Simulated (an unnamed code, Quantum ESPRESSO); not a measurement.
# Mode couplings of AlCu in the L11 ordering in a second program, part 3 of 3

Each step names its level of theory.

So far, highest frequency, solved or plainly interpolated (cm⁻¹): step 4 (second program, linear response: Methfessel–Paxton smearing …) 341. The relaxed cell has a = 2.784, c = 12.335 Å (conventional setting).

The structure was built from a prototype and need not be the compound's stable phase.

### Step 5. Electron–phonon run: Methfessel–Paxton smearing of 0.2 eV

A first run on coarse meshes.

This step: DFT PBE, scalar-relativistic, plane waves, PAW (unnamed code).

Input file input.yaml:

```yaml
crystal:
  lattice:
    - [3.6864419997, 1.7177203282, 1.7177203282]
    - [1.7177203282, 3.6864419997, 1.7177203282]
    - [1.7177203282, 1.7177203282, 3.6864419997]
  atoms:
    - { symbol: Al, position: [0.0, 0.0, 0.0] }
    - { symbol: Cu, position: [0.5, 0.5, 0.5] }
kpoints:
  mp_grid: { grid: [6, 6, 6] }
hamiltonian:
  xc: pbe
scf:
  occupations: { method: methfessel_paxton, width: 0.2 }
output:
  eigenvalues: true
phonons:
  method: dfpt
  qmesh: [2, 2, 2]
  temperatures: { t_max: 1000, t_step: 50 }
  qpath:
    path:
      - [[0.0, 0.0, 0.0], [0.5, 0.5, 0.5], [0.80786164, 0.19213836, 0.5]]
      - [[0.5, -0.19213836, 0.19213836], [0.5, 0.0, 0.0], [0.0, 0.0, 0.0], [0.34606918, -0.34606918, 0.0]]
      - [[0.65393082, 0.0, 0.34606918], [0.5, 0.0, 0.5], [0.0, 0.0, 0.0]]
    npoints: 10
  electrical_resistivity:
    mesh: [12, 12, 12]
    temperatures: [20.0, 50.0, 77.0, 100.0, 150.0, 200.0, 300.0, 400.0, 600.0, 800.0]
  electron_occupations: "off"
```

Launch:

```bash
$ dft run input.yaml --threads 4 --pin off --max-ram 8192MiB --backend cpu --events-out ev --progress --plain --runs-dir out
```

Numbers of over 12 decimals in the logs are rounded to 6 here.

The log of the run:

```text
[...]
Crystal: 2 atoms, lattice volume = 27.603 Å³
Basis set: ecut = 420 eV, 541 PW (Γ), exchange–correlation on 60×60×60 points (8 copies of the dense FFT grid, shifted against one another)
Bands: 15, of which v1, the nominal top of the filled ones, is band 11 counted from 1 (10 counted from 0)
Symmetry: 12 space group operations
k-points: 32 of 216
[...]
SCF iter   1: F=—  HF=-7162.851620 eV  |F-HF|=—  |Δ(HF+E_count)|=         —  Δρ=3.68e-3  dr2=5.27e-3  ethr=1.77e-3  ⟨swp⟩=4.1  Hψ=2146  notcnv=0
[...]
SCF iter   8: F=-7162.850347 eV  HF=-7162.850347 eV  |F-HF|=6.37e-12  |Δ(HF+E_count)|=  3.52e-10  S|Δr|=    0.00e0  Δρ=1.50e-7  dr2=5.15e-12  ethr=1.00e-12  ⟨swp⟩=4.3  Hψ=2396  notcnv=0
SCF 1 converged in 8 iterations: F = -7162.850347 eV  dr2 = 5.15e-12
[...]
iter 1 solved again at ethr=3.21e-9 eV; its pass at ethr=3.10e-3 eV (dr2=7.07e-7 eV) is discarded
SCF iter   1: F=—  HF=-7162.850347 eV  |F-HF|=—  |Δ(HF+E_count)|=         —  Δρ=1.26e-7  dr2=3.40e-12  ethr=3.21e-9  ⟨swp⟩=3.3  Hψ=3620  notcnv=0
eigensolver tolerance schedule: the retry pair's looser diagonalisation over-reported the residual by 207724.17 of it (diagonalisation noise at 0.27 of the residual, at the tolerance the schedule requests for it); recorded, not acted on — ethr = c·dr2/N_el stays at c = 1.0e-1
[...]
SCF iter   2: F=-7162.850347 eV  HF=-7162.850347 eV  |F-HF|=2.73e-12  |Δ(HF+E_count)|=  1.64e-10  S|Δr|=    0.00e0  Δρ=5.56e-8  dr2=3.69e-13  ethr=1.00e-12  ⟨swp⟩=5.6  Hψ=1893  notcnv=0
SCF 2 converged in 2 iterations: F = -7162.850347 eV  dr2 = 3.69e-13
phonons: the bands overlap, so this run is a metal and interpolates without the dipole-dipole term. If the crystal is really an insulator or semiconductor, its LO-TO splitting is missing
NSCF: frozen V_eff on 32 k-points
[...]
DFPT response loops at q = (0, 0, 0) (fractional): preconditioner auto → Kerker (q_TF=auto, 2.627 Å⁻¹) (partly filled bands, converged f_vac=0.000); β = 1.00, the filter's whole step (`scf.mixing.beta` (0.50) is not read by the response loops under this deck's `scf.mixing.preconditioner`; to damp them name `kerker` or `kerker_dos`, under which they read `scf.mixing.beta`, and type it under 1.00, their step now; both keys bind the ground state too); Broyden in place of MSR1
[...]
SCF iter   1: F=—  HF=-7162.851620 eV  |F-HF|=—  |Δ(HF+E_count)|=         —  Δρ=3.68e-3  dr2=5.27e-3  ethr=1.77e-3  ⟨swp⟩=4.1  Hψ=2146  notcnv=0
[...]
SCF iter   8: F=-7162.850347 eV  HF=-7162.850347 eV  |F-HF|=6.37e-12  |Δ(HF+E_count)|=  3.52e-10  S|Δr|=    0.00e0  Δρ=1.50e-7  dr2=5.17e-12  ethr=1.00e-12  ⟨swp⟩=2.0  Hψ=1465  notcnv=0
SCF 3 converged in 8 iterations: F = -7162.850347 eV  dr2 = 5.17e-12
[...]
SCF converged after 8 iterations
Stability not checked: this state was not tested for a lower state beside it, because cold or Methfessel-Paxton smearing, or corrected tetrahedra, fill the levels in a way that the test cannot read (fill_not_monotonic; see scf.lower_state_search)
Free energy (F): -7162.850347 eV
[...]
Internal energy: -7162.846952 eV  (E = F + TS)
E sigma→0 (E₀):  -7162.849499 eV
Entropy (-TS):   -0.003395 eV (-1.698 meV/atom)
Fermi energy:    11.976197 eV
[...]
--- Band table (eV; the first three rows and the last of 32) ---
  k-point 0: bands = [... 7 lower, 8.6900, 9.0134, 9.0134, 9.5145, 12.6593, 25.4865, 25.4865, 25.4983]
  k-point 1: bands = [... 7 lower, 8.5770, 8.8815, 8.9712, 10.5823, 13.3483, 19.5531, 22.8452, 23.8930]
  k-point 2: bands = [... 7 lower, 8.5891, 8.8404, 9.3451, 12.0104, 13.3844, 16.2826, 18.8037, 21.4083]
  k-point 31: bands = [... 7 lower, 8.6879, 8.6879, 9.0379, 9.0379, 20.0012, 22.7238, 24.5042, 24.5042]
--- Phonons (Γ-DFPT): 2 representative perturbations + reference (Σ response iterations 9) ---
  ASR residual: 7.728e-5 → 0.000e0 eV/Å²; symmetrization residual: 2.130e-7 eV/Å²
  ASR residual per site (eV/Å²): 2.06e-5 7.73e-5
  Γ frequencies (cm⁻¹): 0.00 0.00 0.00 169.38 169.38 292.93
--- Phonons (arbitrary-q DFPT): 4 irreducible q on the 2×2×2 mesh ---
  q = [0.0000, 0.0000, 0.0000] (star 1, of the zone-centre solve; hermiticity 1.28e-7, symmetrization 1.18e-12): -0.00 -0.00 0.00 169.38 169.38 292.93
  q = [0.0000, 0.0000, -0.5000] (star 3, 4 solved perturbations in 360 linear systems a pass and spin channel, the states on 112 of 216 k-point pairs; hermiticity 2.53e-8, symmetrization 3.57e-13): 98.37 146.50 155.78 216.51 256.51 303.62
[...]
q = [-0.5000, -0.5000, -0.5000] (star 1, 2 solved perturbations on 68 of 216 k-point pairs; hermiticity 1.62e-12, symmetrization 2.66e-12): 95.28 95.28 147.50 147.50 169.16 255.95
  sum rule: each row above includes the acoustic sum rule's correction from the zone centre's row sums; it moved no ω² by more than (0.66 cm⁻¹)²
  mesh force constants: q→R imaginary residual 1.80e-17; ASR residual 7.728e-5 → 0.000e0 eV/Å²; symmetrization residual 2.665e-15 eV/Å²
  interpolated dispersion: 73 rows × 6 modes
  density of states and harmonic sums: on the 26×26×26 q-mesh, interpolated from the force constants of a 2×2×2 supercell (no non-analytic term)
  largest difference from the sums on the solved wave vectors: F 7.12e-2 eV, S 1.04e-4 and C_V 3.23e-5 eV/K
  zero-point energy: 0.068143 eV/cell   skipped modes (ω ≤ 0): 3   left out of the sums: 2.84e-5 of the cell's modes: C_V's classical limit lies that fraction below 3 k_B per atom; for a crystal, a wire or a layer, F and S can be off by more, and a phonons.interpolated_qmesh denser along its periods is the remedy for the sampling
--- Electrical resistivity: potentials and phonons of a 2×2×2 supercell ---
  scattering by harmonic phonons alone, with no dipole-dipole term; scattering by other electrons, impurities, surfaces and spin disorder is left out, and so is spin–orbit coupling
  the resistivity is that of a variational response, whose dependence on the energy is improved iteratively
  at the Fermi level of each mesh (of a tensor a third of its trace):
           mesh   spin    states/(eV spin)  plasma energy (eV)         λ      λ_tr    ħω_log (meV)
       12×12×12                     0.3140              8.2455    0.2907    0.3078          19.286
          6×6×6                     0.2960              7.8100    0.2688    0.2942          18.881
          3×3×3                     0.3010              8.1853    0.2719    0.3175          18.978
  resistivity on the deck's mesh, µΩ·cm:
     T (K)       trace/3  mesh converged            xx            yy            zz    lowest order   relaxation time
     20.00     8.0702e-3              no     8.0702e-3     8.0702e-3     8.0702e-3       1.6324e-2         9.0515e-3
     50.00     2.2944e-1              no     2.2944e-1     2.2944e-1     2.2944e-1       2.9286e-1         2.1029e-1
     77.00     6.4384e-1              no     6.4384e-1     6.4384e-1     6.4384e-1       7.2647e-1         5.7812e-1
    100.00      1.0785e0              no      1.0785e0      1.0785e0      1.0785e0        1.1655e0         9.7946e-1
    150.00      2.1118e0              no      2.1118e0      2.1118e0      2.1118e0        2.1873e0          1.9664e0
    200.00      3.1437e0              no      3.1437e0      3.1437e0      3.1437e0        3.2077e0          2.9656e0
    300.00      5.1240e0              no      5.1240e0      5.1240e0      5.1240e0        5.1852e0          4.8824e0
    400.00      7.0356e0              no      7.0356e0      7.0356e0      7.0356e0        7.1070e0          6.7269e0
    600.00      1.0780e1              no      1.0780e1      1.0780e1      1.0780e1        1.0882e1          1.0331e1
    800.00      1.4493e1              no      1.4493e1      1.4493e1      1.4493e1        1.4632e1          1.3900e1
  mean free path at 20 K (of a tensor a third of its trace): 13977 nm by what each carries, 10361 by the Fermi surface alone
[...]
the resistivity times a path that all electrons share, by the Fermi surface of the deck's mesh alone (a third of the trace): 8.346e-16 Ω·m²
  not converged in the mesh (λ; λ_tr; the resistivity at 20 K by 23.95 %; the resistivity at 50 K by 17.15 %; the resistivity at 77 K by 16.07 %; the resistivity at 100 K by 15.09 %; the resistivity at 150 K by 13.90 %; the resistivity at 200 K by 13.28 %; the resistivity at 300 K by 12.68 %; the resistivity at 400 K by 12.58 %; the resistivity at 600 K by 12.99 %; the resistivity at 800 K by 13.48 %): between neighb [...]
  vibrations of 8 cells: unjudged by the run; compare a larger repeat
  the changes of the potential over all sites missed a rigid shift's by 0.00 % (the site terms' by 0.04 %)
  between the force constants' wavevectors the phonons are obtained by Fourier interpolation alone: phonons.electron_occupations is off
```

Elapsed: 44 s, on 4 threads of Arm Neoverse V2, shared host; peak memory 0.59 GiB; 2.7 min of CPU time.

Reading the cycles: dr2 is the Hartree energy of the density residual (eV), the measure of convergence; HF is the Harris–Foulkes estimate of the energy, which meets the free energy F at convergence.

This step gave:

* zero point energy: 0.06814 eV/cell
* share of imaginary modes in the plain interpolation between solved wavevectors: 0
* highest frequency, solved or plainly interpolated: 318.1 cm⁻¹
* Debye temperature (second moment): 367 K
* resistivity at 300 K: 5.124 μΩ cm, mean of the axes
* coupling constant λ: 0.2907
* density of states at the Fermi level: 0.314 states/eV a spin and cell
* log mean phonon energy ħω_log: 19.29 meV
* transport coupling constant λ_tr: 0.3078, 0.3078, 0.3078 (xx, yy, zz)
* Drude plasma energy: 8.245, 8.245, 8.245 eV (xx, yy, zz)
* resistivity times mean free path: 8.346, 8.346, 8.346 × 10⁻¹⁶ Ω m² (xx, yy, zz)
* second-moment phonon energy ħω₂: 24.66 meV, from the broadened α²F curve
* coupling λ by branch: 0.0704, 0.0497, 0.0253, 0.0271, 0.0536, 0.0647 (branches by rank of frequency)

Solved on the 2×2×2 mesh alone; all other wavevectors are interpolated. The phonon branches at the labelled points (cm⁻¹):

| point | branch 1 | branch 2 | branch 3 | branch 4 | branch 5 | branch 6 |
| --- | --- | --- | --- | --- | --- | --- |
| Γ | 0 | 0 | 0 | 169 | 169 | 293 |
| halfway | 62 | 62 | 109 | 161 | 161 | 279 |
| T | 95 | 95 | 148 | 148 | 169 | 256 |
| halfway | 103 | 104 | 157 | 195 | 251 | 263 |
| H2 | 108 | 128 | 151 | 256 | 275 | 290 |
| jump to H0 | 108 | 128 | 151 | 256 | 275 | 290 |
| halfway | 102 | 141 | 153 | 248 | 260 | 294 |
| L | 98 | 146 | 156 | 216 | 256 | 304 |
| halfway | 81 | 107 | 116 | 190 | 240 | 277 |
| Γ | 0 | 0 | 0 | 169 | 169 | 293 |
| halfway | 78 | 121 | 125 | 208 | 255 | 274 |
| S0 | 108 | 131 | 150 | 262 | 272 | 288 |
| jump to S2 | 108 | 131 | 150 | 262 | 272 | 288 |
| halfway | 109 | 115 | 146 | 239 | 265 | 310 |
| F | 105 | 108 | 145 | 221 | 267 | 318 |
| halfway | 77 | 88 | 132 | 194 | 243 | 276 |
| Γ | 0 | 0 | 0 | 169 | 169 | 293 |

The phonon branches as a text plot (rows in cm⁻¹; labels by their first letter):

```
    311 |                                           ******
    298 |*            **   *****      ***          *            *
    285 | **         *  ***     *  ***   ***   ****       *  ***
    272 |   *       ******       **         ***  **  ********
    258 |    *******    **********          *  ******      *
    245 |          *   *   *      *            *    *       *
    232 |         *   *     *              *         *
    219 |            *       ***   *         **       ****   *
    205 |        *  *           *         * *             **
    192 |          *             ** *    * *                ***
    179 |       * *                **** ***                   **
    166 |***  *****                   ***                       *
    152 |   *****  *************                *****
    139 |   *            ****  **            *****   *******
    126 |              **        *          *     **        *
    113 |  *        ******        *        *      ********   *
     99 |     *******     *******  *      **   ***    ******  *
     86 |   **                   ****     *  **            **
     73 | *                        **    * **               ** *
     60 |  *                        **   **                  **
     46 |                            *                        **
     33 | *                          ** **                     **
     20 |*                            * *                       *
      7 |*                             *
         Γ    T        H|H    L        Γ         S|S   F        Γ
```

The Eliashberg function α²F has structure finer than the step of the table below, so its rows give means over 1 meV, whole bins alone (the curve runs from 0.154 to 39.3 meV). Peaks (meV: height): α²F 12.8: 0.200, 18.6: 0.104, 32.8: 0.499, 34.0: 0.261, 35.9: 0.290; α²F tr 12.8: 0.257, 18.6: 0.128, 32.8: 0.477, 34.0: 0.221, 35.9: 0.251.

Eliashberg function α²F against phonon energy; means over each step:

| phonon energy (meV) | α²F | α²F tr |
| --- | --- | --- |
| 1 | 5.7e-6 | 5.7e-6 |
| 2 | 2.1e-4 | 1.3e-4 |
| 3 | 9.2e-4 | 5.8e-4 |
| 4 | 0.00369 | 0.00246 |
| 5 | 0.00705 | 0.00561 |
| 6 | 0.0107 | 0.0102 |
| 7 | 0.0168 | 0.0181 |
| 8 | 0.0242 | 0.0275 |
| 9 | 0.0349 | 0.0416 |
| 10 | 0.0492 | 0.0619 |
| 11 | 0.0766 | 0.100 |
| 12 | 0.151 | 0.196 |
| 13 | 0.169 | 0.217 |
| 14 | 0.0608 | 0.0760 |
| 15 | 0.0537 | 0.0640 |
| 16 | 0.0558 | 0.0651 |
| 17 | 0.0504 | 0.0589 |
| 18 | 0.0567 | 0.0667 |
| 19 | 0.0692 | 0.0817 |
| 20 | 0.00921 | 0.0109 |
| 21 | 0.00950 | 0.0106 |
| 22 | 0.0171 | 0.0172 |
| 23 | 0.0256 | 0.0261 |
| 24 | 0.0358 | 0.0369 |
| 25 | 0.0492 | 0.0532 |
| 26 | 0.0644 | 0.0696 |
| 27 | 0.0867 | 0.0898 |
| 28 | 0.0878 | 0.0870 |
| 29 | 0.0939 | 0.0914 |
| 30 | 0.0974 | 0.0943 |
| 31 | 0.105 | 0.102 |
| 32 | 0.249 | 0.222 |
| 33 | 0.348 | 0.320 |
| 34 | 0.204 | 0.169 |
| 35 | 0.199 | 0.160 |
| 36 | 0.274 | 0.234 |
| 37 | 0.230 | 0.189 |
| 38 | 0.122 | 0.0899 |

The crystal's axes do not lie along x, y and z, so these columns mix them; the principal values at 300 K are 4.82, 4.82 and 5.74 μΩ cm. Resistivity, by row:

| T (K) | ρ_xx (μΩ cm) | ρ_yy | ρ_zz | ρ by Ziman's lowest order, mean | ρ by relaxation times, mean | within 2 % of the coarser mesh |
| --- | --- | --- | --- | --- | --- | --- |
| 20 | 0.00807 | 0.00807 | 0.00807 | 0.01632 | 0.009052 | no |
| 50 | 0.2294 | 0.2294 | 0.2294 | 0.2929 | 0.2103 | no |
| 77 | 0.6438 | 0.6438 | 0.6438 | 0.7265 | 0.5781 | no |
| 100 | 1.079 | 1.079 | 1.079 | 1.166 | 0.9795 | no |
| 150 | 2.112 | 2.112 | 2.112 | 2.187 | 1.966 | no |
| 200 | 3.144 | 3.144 | 3.144 | 3.208 | 2.966 | no |
| 300 | 5.124 | 5.124 | 5.124 | 5.185 | 4.882 | no |
| 400 | 7.036 | 7.036 | 7.036 | 7.107 | 6.727 | no |
| 600 | 10.78 | 10.78 | 10.78 | 10.88 | 10.33 | no |
| 800 | 14.49 | 14.49 | 14.49 | 14.63 | 13.9 | no |

Some points of the scattering mesh along the symmetry lines, up to three branches each (those of largest λ), at most 39 rows; the frequencies are those of the scattering step, which can differ from the solved and plainly interpolated ones; single rows converge slowly. Mode couplings:

| q1 | q2 | q3 | branch | ħω (meV) | λ_q | half width (meV) |
| --- | --- | --- | --- | --- | --- | --- |
| 0.1667 | 0.1667 | 0.1667 | 1 | 5.25 | 0.163 | 0.00443 |
| 0.1667 | 0.1667 | 0.1667 | 2 | 5.25 | 0.163 | 0.00443 |
| 0.1667 | 0.1667 | 0.1667 | 3 | 9.33 | 0.021 | 0.00181 |
| 0.3333 | 0.3333 | 0.3333 | 1 | 9.7 | 0.119 | 0.011 |
| 0.3333 | 0.3333 | 0.3333 | 2 | 9.7 | 0.119 | 0.011 |
| 0.3333 | 0.3333 | 0.3333 | 6 | 33.44 | 0.0271 | 0.0299 |
| 0.5 | 0 | 0 | 1 | 12.2 | 0.0911 | 0.0134 |
| 0.5 | 0 | 0 | 5 | 31.8 | 0.03 | 0.03 |
| 0.5 | 0 | 0 | 6 | 37.64 | 0.0969 | 0.135 |
| 0.3333 | 0 | 0 | 1 | 11.38 | 0.095 | 0.0121 |
| 0.3333 | 0 | 0 | 5 | 32.92 | 0.0816 | 0.0873 |
| 0.3333 | 0 | 0 | 6 | 34.11 | 0.082 | 0.0942 |
| 0.1667 | 0 | 0 | 1 | 7.63 | 0.228 | 0.0131 |
| 0.1667 | 0 | 0 | 2 | 9.3 | 0.0953 | 0.00813 |
| 0.1667 | 0 | 0 | 3 | 11.04 | 0.0883 | 0.0106 |
| 0.3333 | 0 | 0.3333 | 1 | 11.44 | 0.054 | 0.00697 |
| 0.3333 | 0 | 0.3333 | 5 | 33.22 | 0.0609 | 0.0663 |
| 0.3333 | 0 | 0.3333 | 6 | 35.2 | 0.0571 | 0.0698 |
| 0.1667 | 0 | 0.1667 | 1 | 6.89 | 0.207 | 0.00968 |
| 0.1667 | 0 | 0.1667 | 2 | 8.18 | 0.136 | 0.00897 |
| 0.1667 | 0 | 0.1667 | 5 | 25.26 | 0.091 | 0.0573 |

Largest shares of lambda; single rows converge slowly. Strongest modes:

| q1 | q2 | q3 | star | branch | ħω (meV) | λ_q | half width (meV) |
| --- | --- | --- | --- | --- | --- | --- | --- |
| 0 | 0.08333 | 0.08333 | 6 | 1 | 3.634 | 0.4371 | 0.005693 |
| 0 | 0.08333 | 0.1667 | 12 | 1 | 6.233 | 0.189 | 0.007244 |
| 0 | 0 | 0.08333 | 6 | 1 | 4.144 | 0.3658 | 0.006198 |
| 0.08333 | 0.1667 | 0.25 | 12 | 1 | 7.69 | 0.156 | 0.0091 |
| 0 | 0.08333 | 0.1667 | 12 | 2 | 8.207 | 0.1514 | 0.01006 |
| 0 | 0.08333 | -0.1667 | 12 | 1 | 8.161 | 0.1461 | 0.009603 |
| 0 | 0.08333 | 0.25 | 12 | 1 | 9.105 | 0.1406 | 0.0115 |
| 0.08333 | 0.1667 | -0.08333 | 12 | 1 | 7.995 | 0.136 | 0.008574 |

300 K. The cumulative share of the conductivity, along x by mean free path:

| mean free path (nm) | cumulative share of the conductivity, along x |
| --- | --- |
| 5.62 | 0.00203 |
| 6.31 | 0.00696 |
| 7.08 | 0.0110 |
| 7.94 | 0.0199 |
| 8.91 | 0.0330 |
| 10 | 0.0593 |
| 11.2 | 0.0928 |
| 12.6 | 0.133 |
| 14.1 | 0.199 |
| 15.8 | 0.368 |
| 17.8 | 0.588 |
| 19.9 | 0.782 |
| 22.4 | 0.906 |
| 25.1 | 0.982 |

Resistivity by mesh:

| mesh | T (K) | mean rho (μΩ cm) |
| --- | --- | --- |
| 12x12x12 | 20 | 0.00807 |
| 12x12x12 | 300 | 5.124 |
| 12x12x12 | 800 | 14.49 |
| 6x6x6 | 20 | 0.00676 |
| 6x6x6 | 300 | 5.436 |
| 6x6x6 | 800 | 15.25 |
| 3x3x3 | 20 | 0.002804 |
| 3x3x3 | 300 | 5.32 |
| 3x3x3 | 800 | 14.96 |

Harmonic mean-square displacement, third of the trace. U eq, by row:

| T (K) | Al1 U_eq (Å²) | Cu2 U_eq (Å²) |
| --- | --- | --- |
| 0 | 0.00288 | 0.00231 |
| 100 | 0.0036 | 0.00377 |
| 300 | 0.0075 | 0.0097 |
| 600 | 0.01427 | 0.01909 |

No LO-TO term; unit eigenvectors of the mass-weighted matrix. Modes at Γ, with each element's share of the kinetic energy:

| mode | frequency (cm⁻¹) | symmetry | Al % | Cu % |
| --- | --- | --- | --- | --- |
| 1 | 0.0 | unnamed | 30 | 70 |
| 2 | 0.0 | unnamed | 30 | 70 |
| 3 | 0.0 | unnamed | 30 | 70 |
| 4 | 169.4 | Eu | 70 | 30 |
| 5 | 169.4 | Eu | 70 | 30 |
| 6 | 292.9 | A2u | 70 | 30 |

Displacements in mode 4 (169.4 cm⁻¹), the largest set to 1:
```
Al1  1.00 -0.50 -0.50
Cu2 -0.42  0.21  0.21
```

Displacements in mode 6 (292.9 cm⁻¹), the largest set to 1:
```
Al1  1.00  1.00  1.00
Cu2 -0.42 -0.42 -0.42
```

The crystal's axes are tilted against x, y and z, so components by x, y and z mix them. By its own test the run is not converged in the mesh. λ = 0.291 and 5.12 μΩ cm at 300 K. The run's own test puts 13 % between its two finest meshes on the component of the resistivity at 300 K that moves most, so it is not converged.

### Step 6. Outcome

```yaml
run: PBE, q 2×2×2, k 6×6×6, scattering 12×12×12 (Methfessel–Paxton smearing of 0.2 eV)
coupling_constant_lambda: 0.291
log_mean_phonon_energy_omega_log: 19.3 meV
states_at_the_fermi_level: 0.314 states/eV/spin/cell
resistivity_at_300_k_principal_values: 4.82, 4.82, 5.74 μΩ cm
drude_plasma_energy: 8.24 eV
resistivity_times_mean_free_path: 8.35 × 10⁻¹⁶ Ω m²
change_between_its_two_finest_scattering_meshes: λ 8 %, resistivity at 300 K 13 %
time_of_that_run: 44 s
coupling_lambda_by_gaussian_sums_at_0p2_ev_quantum_espresso_gbrv_cutoff_707_ev_q_2x2x2_k_8x8x8: 0.219
```

On the last rung that gave a resistivity at the base settings (q 2×2×2, k 6×6×6, scattering 12×12×12), AlCu in the L11 ordering has λ = 0.29 and a phonon-limited resistivity of 5.12 μΩ cm at 300 K. Under gradient-corrected functionals ph.x can misplace modes where the density is low; no frozen-phonon run checks these frequencies. In the last run that gave them, λ from the Gaussian sums still varies by a factor of 1.9 between widths of 0.1 and 0.4 eV; these sums hold few wavevectors and leave out the zone centre. The coupling is weak (λ = 0.29 in the run with Methfessel–Paxton smearing of 0.2 eV), so phonons raise the electrons' mass at the Fermi surface by about 29 %. Values of ρ(T) under 50 K rest on the softest modes, mostly interpolated ones, and are the least sure of the table. The high-temperature form ρ = 2π k_B T λ_tr/(ħ ε₀ ω_p²) gives 5.47 μΩ cm along x at 300 K, against 5.12 from the Boltzmann equation. The three lowest branches give 50 % of λ. By the run's own test, which takes the component that moves most, the resistivity at 300 K moves by 13 % between its two finest scattering meshes, so it is not converged. In the run quoted no mode is imaginary at the wavevectors of the 2×2×2 mesh; wavevectors off that mesh are interpolated. Only scattering by harmonic phonons counts; impurities, grain boundaries and thermal expansion are left out. The crystal's axes are tilted against x, y and z, so components by x, y and z (plasma energy, λ_tr, Hall coefficient) mix them and can look isotropic. The structure was built by hand as an ordered model, and its stability against other phases was not tested.

[Logs are printed without paths, hosts, clocks, repeated set-up lines and the standing remarks that a program may print on its own settings, such as how far it seeks lower states.]

[Hosts, paths, dates, database ids (printed as entryN), source tags and the programs' standing remarks are cut or masked in the printed files.]

[This study's Quantum ESPRESSO runs used version 7.5.]
